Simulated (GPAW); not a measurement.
## VSi2N4 monolayer: work function by functional and basis

Aim: the work function of both faces of VSi2N4 monolayer, and its spread over functionals and bases.

Program: GPAW 26.7.0. Level of theory: GPAW, PAW setups; layer in a repeated cell with vacuum, relaxation of atoms and in-plane cell, in the first sound run; inputs show where later runs differ. Results are calculated unless marked as measured.

## 1. Starting point

The cell holds 7 atoms: 4 N, 2 Si and 1 V. Its edges and angles: a = 2.920 Å, b = 2.920 Å, c = 20.831 Å, α = 90.0°, β = 90.0°, γ = 120.0°. Vacuum lies along c.

## 2. Relaxation

Forces are removed first; all later runs use this geometry.

Input file run.py:

```python
import json
import numpy as np
from ase import Atoms
from ase.filters import FrechetCellFilter
from ase.optimize import BFGS
from gpaw import GPAW, PW

slab = Atoms(
    ['N', 'Si', 'N', 'V', 'N', 'Si', 'N'],
    positions=[
        [0.00000, 0.00000, 7.00000],
        [-0.00000, 1.68586, 7.46943],
        [-0.00000, 1.68586, 9.21943],
        [0.00000, 0.00000, 10.41541],
        [-0.00000, 1.68586, 11.61138],
        [-0.00000, 1.68586, 13.36138],
        [0.00000, 0.00000, 13.83081]],
    cell=[[2.92, 0.0, 0.0], [-1.46, 2.52879, 0.0], [0.0, 0.0, 20.8308]],
    pbc=[True, True, True],
    magmoms=[0.0, 0.0, 0.0, 1.0, 0.0, 0.0, 0.0])

slab.calc = GPAW(mode=PW(600), xc='PBE', kpts={'size': (12, 12, 1), 'gamma': True},
                 occupations={'name': 'fermi-dirac', 'width': 0.05}, nbands='200%',
                 convergence={'density': 1e-05}, maxiter=200,
                 symmetry={'tolerance': 1e-3}, txt='slab.txt')
result = {}
# The in-plane cell is free; stress needs a cell that repeats along all three vectors
path = []
opt = BFGS(FrechetCellFilter(slab, mask=[1, 1, 0, 0, 0, 1]), maxstep=0.2)
opt.attach(lambda: path.append((slab.get_potential_energy(), slab.positions.tolist(), slab.get_forces().tolist())))
result['relaxed'] = bool(opt.run(fmax=0.02, steps=45))
result['path'] = path
result['cell'] = slab.cell.tolist()
print('in-plane lattice', slab.cell.cellpar().round(4)[[0, 1, 5]])
energy = slab.get_potential_energy()
fermi = slab.calc.get_fermi_level()
v = slab.calc.get_electrostatic_potential().mean((0, 1)) - fermi
n = slab.calc.get_pseudo_density().mean((0, 1))
L = slab.cell[2, 2]
z = np.arange(len(v)) * L / len(v)
low, high = slab.positions[:, 2].min(), slab.positions[:, 2].max()
below, above = np.interp([low - 4.8, high + 4.8], z, v)
slopes = [np.interp(x, z, np.gradient(v, z)) for x in (low - 4.8, high + 4.8)]
eps = np.array([[slab.calc.get_eigenvalues(k, s) for k in range(len(slab.calc.get_ibz_k_points()))]
                for s in range(slab.calc.get_number_of_spins())]) - fermi
top, bottom = eps[eps < 0].max(), eps[eps > 0].min()
dipole = slab.get_dipole_moment()[2]
print(f'energy {energy:.4f} eV, Fermi level {fermi:.4f} eV, dipole {dipole:.5f} e A')
print(f'potential 4.8 A off the faces, from the Fermi level: lower {below:.4f} eV, upper {above:.4f} eV')
print(f'slope of the potential there: lower {slopes[0]:.5f}, upper {slopes[1]:.5f} eV/A')
print(f'nearest levels on the mesh: {top:.4f} and {bottom:.4f} eV')
print('magnetic moment', round(slab.get_magnetic_moment(), 3))
result.update(energy=energy, fermi=fermi, dipole=dipole, below=below, above=above, slopes=slopes, edges=[top, bottom],
              z=z.tolist(), v=v.tolist(), n=n.tolist(), positions=slab.positions.tolist(),
              forces=slab.get_forces(apply_constraint=False).tolist(), moments=slab.get_magnetic_moments().tolist())
json.dump(result, open('result.json', 'w'))
```

On the command line:

```sh
$ OMP_NUM_THREADS=1 OPENBLAS_NUM_THREADS=1 python run.py
```

Output:

```text
Step          Energy          fmax
BFGS:    0      -58.377412        1.038020
BFGS:    1      -58.434114        0.732656
BFGS:    2      -58.472571        0.608911
BFGS:    3      -58.472459        0.524743
BFGS:    4      -58.442248        0.239618
BFGS:    5      -58.436629        0.113947
BFGS:    6      -58.437384        0.092385
BFGS:    7      -58.438444        0.103984
BFGS:    8      -58.440034        0.079807
BFGS:    9      -58.440020        0.032280
BFGS:   10      -58.439859        0.006438
in-plane lattice [  2.8582   2.8582 120.    ]
energy -58.4380 eV, Fermi level 1.0734 eV, dipole 0.00018 e A
potential 4.8 A off the faces, from the Fermi level: lower 5.6032 eV, upper 5.6022 eV
slope of the potential there: lower -0.00036, upper 0.00083 eV/A
nearest levels on the mesh: -0.0109 and 0.1505 eV
magnetic moment 0.979
```

Elapsed: 33 min, on 1 thread of Arm Neoverse V2, shared host; peak memory 0.69 GiB.

Numbers from this step:

```yaml
dipole_along_the_normal: 1.83e-4 e·Å
levels_nearest_the_fermi_level_on_the_mesh: -0.01094, 0.1505 eV from the Fermi level
site_moments: 0.001255, 0.006898, -0.02400, 0.8961, -0.02400, 0.006898, 0.001255 μB
sum_of_the_site_moments: 0.8644 μB
```

The electrostatic potential energy of an electron (without an applied field's), less the Fermi level, planar mean oscillates, so the rows of the table below give means over windows of 1.04 Å about each position, cut where the curve ends. Its maxima inside the range that stand out by 2 % of the span (Å: eV): 8.6: 0.0807, 9.6: -7.05, 11.2: -7.05, 12.2: 0.0790. Its minima: 7.0: -23.1, 9.3: -12.9, 10.4: -19.2, 11.5: -12.9, 13.8: -23.1.

Electrostatic potential energy of an electron (without an applied field's), less the Fermi level, planar mean against z; means over each step:

```csv
z (Å),"electrostatic potential energy of an electron (without an applied field's), less the Fermi level, planar mean (eV)"
0.52,5.60
1.56,5.60
2.60,5.60
3.64,5.60
4.68,5.57
5.72,4.50
6.76,-13.1
7.80,-13.4
8.84,-4.83
9.88,-11.6
10.92,-11.8
11.96,-5.12
13.00,-12.8
14.04,-13.8
15.08,4.37
16.12,5.56
17.16,5.60
18.20,5.60
19.24,5.60
20.28,5.60
```

Pseudo valence density, planar mean against z:

z (Å), pseudo valence density, planar mean (e/Å³) and a bar:
```
      4.0       0.00 
      4.5       0.00 
      5.0       0.00 
      5.5       0.02 
      6.0       0.12 ##
      6.5       0.53 ########
      7.0       0.90 ##############
      7.5       0.50 ########
      8.0       0.26 ####
      8.5       0.30 #####
      9.0       0.66 ##########
      9.5       0.75 ############
     10.0       1.01 ################
     10.5       1.95 ##############################
     11.0       0.73 ###########
     11.5       0.78 ############
     12.0       0.52 ########
     12.5       0.26 ####
     13.0       0.30 #####
     13.5       0.69 ###########
     14.0       0.86 #############
     14.5       0.34 #####
     15.0       0.07 #
     15.5       0.01 
     16.0       0.00 
     16.5       0.00 
     17.0       0.00
```

Site moment by atom:

```csv
atom,site moment (μB)
N1,0.001
Si2,0.007
N3,-0.024
V4,0.896
N5,-0.024
Si6,0.007
N7,0.001
```

The relaxation lowered the energy of the cell by 0.0611 eV (energies extrapolated to zero smearing; the optimiser's log prints free energies). The largest force left on a free atom is 0.0064 eV/Å.

## 3. Plane waves, PBE

The work function is the vacuum plateau of the electrostatic potential less the Fermi level; a dipole layer lets the two faces have plateaus of their own.

This step: GPAW, PAW setups; slab in vacuum (GPAW 26.7.0).

The cell differs from the one that the last finished run ended in (c 20.831 → 20.982 Å).

Input file run.py:

```python
import json
import numpy as np
from ase import Atoms
from gpaw import GPAW, PW

slab = Atoms(
    ['N', 'Si', 'N', 'V', 'N', 'Si', 'N'],
    positions=[
        [-0.00000, 0.00000, 7.00000],
        [-0.00000, 1.65015, 7.55160],
        [0.00000, 1.65015, 9.31356],
        [-0.00000, -0.00000, 10.49093],
        [0.00000, 1.65015, 11.66828],
        [0.00000, 1.65015, 13.43025],
        [0.00000, 0.00000, 13.98185]],
    cell=[[2.85816, -0.0, 0.0], [-1.42908, 2.47523, 0.0], [0.0, 0.0, 20.9818]],
    pbc=[True, True, False],
    magmoms=[0.0, 0.0, 0.0, 1.0, 0.0, 0.0, 0.0])

slab.calc = GPAW(mode=PW(500), xc='PBE', kpts={'size': (12, 12, 1), 'gamma': True},
                 occupations={'name': 'fermi-dirac', 'width': 0.05}, nbands='200%',
                 convergence={'density': 1e-05}, maxiter=200,
                 poissonsolver={'dipolelayer': 'xy'},
                 symmetry={'tolerance': 1e-3}, txt='slab.txt')
result = {}
energy = slab.get_potential_energy()
fermi = slab.calc.get_fermi_level()
v = slab.calc.get_electrostatic_potential().mean((0, 1)) - fermi
n = slab.calc.get_pseudo_density().mean((0, 1))
L = slab.cell[2, 2]
z = np.arange(len(v)) * L / len(v)
low, high = slab.positions[:, 2].min(), slab.positions[:, 2].max()
below, above = np.interp([low - 4.8, high + 4.8], z, v)
slopes = [np.interp(x, z, np.gradient(v, z)) for x in (low - 4.8, high + 4.8)]
eps = np.array([[slab.calc.get_eigenvalues(k, s) for k in range(len(slab.calc.get_ibz_k_points()))]
                for s in range(slab.calc.get_number_of_spins())]) - fermi
top, bottom = eps[eps < 0].max(), eps[eps > 0].min()
dipole = slab.get_dipole_moment()[2]
print(f'energy {energy:.4f} eV, Fermi level {fermi:.4f} eV, dipole {dipole:.5f} e A')
print(f'potential 4.8 A off the faces, from the Fermi level: lower {below:.4f} eV, upper {above:.4f} eV')
print(f'slope of the potential there: lower {slopes[0]:.5f}, upper {slopes[1]:.5f} eV/A')
print(f'nearest levels on the mesh: {top:.4f} and {bottom:.4f} eV')
print('magnetic moment', round(slab.get_magnetic_moment(), 3))
result.update(energy=energy, fermi=fermi, dipole=dipole, below=below, above=above, slopes=slopes, edges=[top, bottom],
              z=z.tolist(), v=v.tolist(), n=n.tolist(), positions=slab.positions.tolist(),
              forces=slab.get_forces(apply_constraint=False).tolist(), moments=slab.get_magnetic_moments().tolist())
json.dump(result, open('result.json', 'w'))
```

Output:

```text
energy -56.6883 eV, Fermi level 1.0545 eV, dipole 0.00082 e A
potential 4.8 A off the faces, from the Fermi level: lower 5.5897 eV, upper 5.5690 eV
slope of the potential there: lower -0.00165, upper 0.00165 eV/A
nearest levels on the mesh: -0.0067 and 0.1459 eV
magnetic moment 0.978
```

It took 2.2 min on 1 thread; peak memory 0.31 GiB.

This step gave:

- dipole along the normal: 8.17e-4 e·Å
- levels nearest the Fermi level on the mesh: -0.006748, 0.1459 eV from the Fermi level
- upper work function: 5.569 eV
- lower work function: 5.590 eV
- site moments: 0.001225, 0.006915, -0.02374, 0.8940, -0.02374, 0.006915, 0.001225 μB
- sum of the site moments: 0.8629 μB

The electrostatic potential energy of an electron (without an applied field's), less the Fermi level, planar mean oscillates, so the rows of the table below give means over windows of 1.12 Å about each position, cut where the curve ends. Its maxima inside the range that stand out by 2 % of the span (Å: eV): 8.6: 0.0293, 9.7: -6.98, 11.2: -6.98, 12.4: 0.0204. Its minima: 7.1: -23.2, 9.4: -12.9, 10.5: -19.2, 11.6: -12.9, 13.9: -23.2.

The electrostatic potential energy of an electron (without an applied field's), less the Fermi level, planar mean by z; means over each step:

```csv
z (Å),"electrostatic potential energy of an electron (without an applied field's), less the Fermi level, planar mean (eV)"
0.56,5.59
1.68,5.59
2.80,5.59
3.92,5.58
5.04,5.49
6.16,1.55
7.28,-19.8
8.40,-4.28
9.52,-9.15
10.64,-14.3
11.76,-7.08
12.88,-8.94
14.00,-16.0
15.12,4.07
16.24,5.53
17.36,5.57
18.48,5.57
19.60,5.57
20.72,5.57
```

The pseudo valence density, planar mean by z:

```csv
z (Å),"pseudo valence density, planar mean (e/Å³)"
4,1.2e-4
5,0.00308
6,0.0872
7,0.890
8,0.282
9,0.606
10,0.854
11,0.818
12,0.592
13,0.287
14,0.886
15,0.0823
16,0.00291
17,1.1e-4
```

Force by atom:

```csv
atom,x (eV/Å),y (eV/Å),z (eV/Å),size
N1,0.000,0.000,-0.194,0.194
Si2,0.000,0.000,0.040,0.040
N3,0.000,0.000,0.101,0.101
V4,0.000,0.000,0.000,0.000
N5,0.000,0.000,-0.101,0.101
Si6,0.000,0.000,-0.040,0.040
N7,0.000,0.000,0.194,0.194
```

The potential is flat to 0.002 eV/Å where it is read, so the vacuum is wide enough.

## 4. Self-consistent run: xc = "RPBE"

The same geometry under RPBE, to see how far the functional moves the levels against the vacuum.

Edit run.py of step 3 so:

```diff
@@ -19,3 +19,3 @@
 
-slab.calc = GPAW(mode=PW(500), xc='PBE', kpts={'size': (12, 12, 1), 'gamma': True},
+slab.calc = GPAW(mode=PW(500), xc='RPBE', kpts={'size': (12, 12, 1), 'gamma': True},
                  occupations={'name': 'fermi-dirac', 'width': 0.05}, nbands='200%',
```

Output:

```text
energy -53.7301 eV, Fermi level 1.2134 eV, dipole 0.00082 e A
potential 4.8 A off the faces, from the Fermi level: lower 5.4228 eV, upper 5.4021 eV
slope of the potential there: lower -0.00163, upper 0.00163 eV/A
nearest levels on the mesh: -0.0585 and 0.1911 eV
magnetic moment 0.99
```

The job ended after 2.2 min (1 thread; peak memory 0.31 GiB).

This step gave:

```yaml
levels_nearest_the_fermi_level_on_the_mesh: -0.05849, 0.1911 eV from the Fermi level
upper_work_function: 5.402 eV
lower_work_function: 5.423 eV
site_moments: 9.75e-4, 0.007029, -0.02767, 0.9209, -0.02767, 0.007029, 9.75e-4 μB
sum_of_the_site_moments: 0.8816 μB
```

The electrostatic potential energy of an electron (without an applied field's), less the Fermi level, planar mean oscillates, so the rows of the table below give means over windows of 1.12 Å about each position, cut where the curve ends. Its maxima inside the range that stand out by 2 % of the span (Å: eV): 8.6: -0.108, 9.7: -7.13, 11.2: -7.13, 12.4: -0.116. Its minima: 7.1: -23.3, 9.4: -13.0, 10.5: -19.3, 11.6: -13.0, 13.9: -23.3.

The electrostatic potential energy of an electron (without an applied field's), less the Fermi level, planar mean by z; means over each step:

```csv
z (Å),"electrostatic potential energy of an electron (without an applied field's), less the Fermi level, planar mean (eV)"
0.56,5.42
1.68,5.42
2.80,5.42
3.92,5.42
5.04,5.32
6.16,1.39
7.28,-20.0
8.40,-4.42
9.52,-9.29
10.64,-14.5
11.76,-7.22
12.88,-9.09
14.00,-16.1
15.12,3.90
16.24,5.36
17.36,5.40
18.48,5.40
19.60,5.40
20.72,5.40
```

Table of pseudo valence density, planar mean by z:

z (Å), pseudo valence density, planar mean (e/Å³) and a bar:
```
        4       0.00 
        5       0.00 
        6       0.09 ###
        7       0.89 ##############################
        8       0.28 #########
        9       0.61 ####################
       10       0.85 #############################
       11       0.82 ############################
       12       0.59 ####################
       13       0.29 ##########
       14       0.89 ##############################
       15       0.08 ###
       16       0.00 
       17       0.00
```

Force by atom:

```csv
atom,x (eV/Å),y (eV/Å),z (eV/Å),size
N1,0.000,0.000,-0.403,0.403
Si2,0.000,0.000,0.056,0.056
N3,0.000,0.000,-0.050,0.050
V4,0.000,0.000,0.000,0.000
N5,0.000,0.000,0.050,0.050
Si6,0.000,0.000,-0.056,0.056
N7,0.000,0.000,0.403,0.403
```

The upper face's work function is 5.402 eV, against 5.569 eV in the first plane-wave PBE run at this geometry.

## 5. Self-consistent run: xc = "revPBE"

The same geometry under revPBE, to see how far the functional moves the levels against the vacuum.

Edit run.py of step 4 so:

```diff
@@ -19,3 +19,3 @@
 
-slab.calc = GPAW(mode=PW(500), xc='RPBE', kpts={'size': (12, 12, 1), 'gamma': True},
+slab.calc = GPAW(mode=PW(500), xc='revPBE', kpts={'size': (12, 12, 1), 'gamma': True},
                  occupations={'name': 'fermi-dirac', 'width': 0.05}, nbands='200%',
```

Output:

```text
energy -54.1829 eV, Fermi level 1.1880 eV, dipole 0.00082 e A
potential 4.8 A off the faces, from the Fermi level: lower 5.4386 eV, upper 5.4180 eV
slope of the potential there: lower -0.00164, upper 0.00164 eV/A
nearest levels on the mesh: -0.0449 and 0.1787 eV
magnetic moment 0.988
```

The job ended after 2.4 min (1 thread; peak memory 0.31 GiB).

This step gave:

```
levels nearest the Fermi level on the mesh : -0.04486, 0.1787 eV from the Fermi level
upper work function                        : 5.418 eV
lower work function                        : 5.439 eV
site moments                               : 0.001043, 0.007019, -0.02669, 0.9147, -0.02669, 0.007019, 0.001043 μB
sum of the site moments                    : 0.8775 μB
```

The electrostatic potential energy of an electron (without an applied field's), less the Fermi level, planar mean oscillates, so the rows of the table below give means over windows of 1.12 Å about each position, cut where the curve ends. Its maxima inside the range that stand out by 2 % of the span (Å: eV): 8.6: -0.0720, 9.7: -7.09, 11.2: -7.09, 12.4: -0.0808. Its minima: 7.1: -23.3, 9.4: -13.0, 10.5: -19.3, 11.6: -13.0, 13.9: -23.3.

Table of electrostatic potential energy of an electron (without an applied field's), less the Fermi level, planar mean by z; means over each step:

z (Å), electrostatic potential energy of an electron (without an applied field's), less the Fermi level, planar mean (eV) and a bar from the least value:
```
     0.56        5.4 ##############################
     1.68        5.4 ##############################
     2.80        5.4 ##############################
     3.92        5.4 ##############################
     5.04        5.3 ##############################
     6.16        1.4 #########################
     7.28      -19.9 
     8.40       -4.4 ##################
     9.52       -9.3 #############
    10.64      -14.4 #######
    11.76       -7.2 ###############
    12.88       -9.1 #############
    14.00      -16.1 #####
    15.12        3.9 ############################
    16.24        5.4 ##############################
    17.36        5.4 ##############################
    18.48        5.4 ##############################
    19.60        5.4 ##############################
    20.72        5.4 ##############################
```

The upper face's work function is 5.418 eV, against 5.569 eV in the first plane-wave PBE run at this geometry.

## 6. Self-consistent run: xc = "vdW-DF2"

The same geometry under vdW-DF2, to see how far the functional moves the levels against the vacuum (the van der Waals functionals take revPBE setups).

Edit run.py of step 5 so:

```diff
@@ -19,3 +19,3 @@
 
-slab.calc = GPAW(mode=PW(500), xc='revPBE', kpts={'size': (12, 12, 1), 'gamma': True},
+slab.calc = GPAW(mode=PW(500), xc='vdW-DF2', kpts={'size': (12, 12, 1), 'gamma': True},
                  occupations={'name': 'fermi-dirac', 'width': 0.05}, nbands='200%',
```

Output:

```text
energy -181.3583 eV, Fermi level 0.7866 eV, dipole 0.00082 e A
potential 4.8 A off the faces, from the Fermi level: lower 6.0555 eV, upper 6.0349 eV
slope of the potential there: lower -0.00180, upper 0.00180 eV/A
nearest levels on the mesh: -0.0619 and 0.2135 eV
magnetic moment 0.99
```

It took 2.6 min on 1 thread; peak memory 0.45 GiB.

Numbers from this step:

* levels nearest the Fermi level on the mesh: -0.06188, 0.2135 eV from the Fermi level
* upper work function: 6.035 eV
* lower work function: 6.056 eV
* site moments: 0.001289, 0.006882, -0.01940, 0.9050, -0.01940, 0.006882, 0.001289 μB
* sum of the site moments: 0.8826 μB

The electrostatic potential energy of an electron (without an applied field's), less the Fermi level, planar mean oscillates, so the rows of the table below give means over windows of 1.12 Å about each position, cut where the curve ends. Its maxima inside the range that stand out by 2 % of the span (Å: eV): 8.6: -0.161, 9.7: -6.94, 11.2: -6.95, 12.4: -0.170. Its minima: 7.1: -23.0, 9.4: -12.8, 10.5: -19.2, 11.6: -12.8, 13.9: -23.0.

Electrostatic potential energy of an electron (without an applied field's), less the Fermi level, planar mean against z; means over each step:

z (Å), electrostatic potential energy of an electron (without an applied field's), less the Fermi level, planar mean (eV) and a bar from the least value:
```
     0.56        6.1 ##############################
     1.68        6.1 ##############################
     2.80        6.1 ##############################
     3.92        6.0 ##############################
     5.04        5.9 ##############################
     6.16        1.8 #########################
     7.28      -19.7 
     8.40       -4.5 ##################
     9.52       -9.1 ############
    10.64      -14.4 ######
    11.76       -7.1 ###############
    12.88       -9.1 ############
    14.00      -15.8 #####
    15.12        4.4 ############################
    16.24        6.0 ##############################
    17.36        6.0 ##############################
    18.48        6.0 ##############################
    19.60        6.0 ##############################
    20.72        6.0 ##############################
```

The upper face's work function is 6.035 eV, against 5.569 eV in the first plane-wave PBE run at this geometry.

(Part 1 of 2 ends here.)

[Logs are printed without paths, hosts, clocks, repeated set-up lines and the standing remarks that a program may print on its own settings, such as how far it seeks lower states.]

[Hosts, paths, dates, database ids (printed as entryN), source tags and the programs' standing remarks are cut or masked in the printed files.]
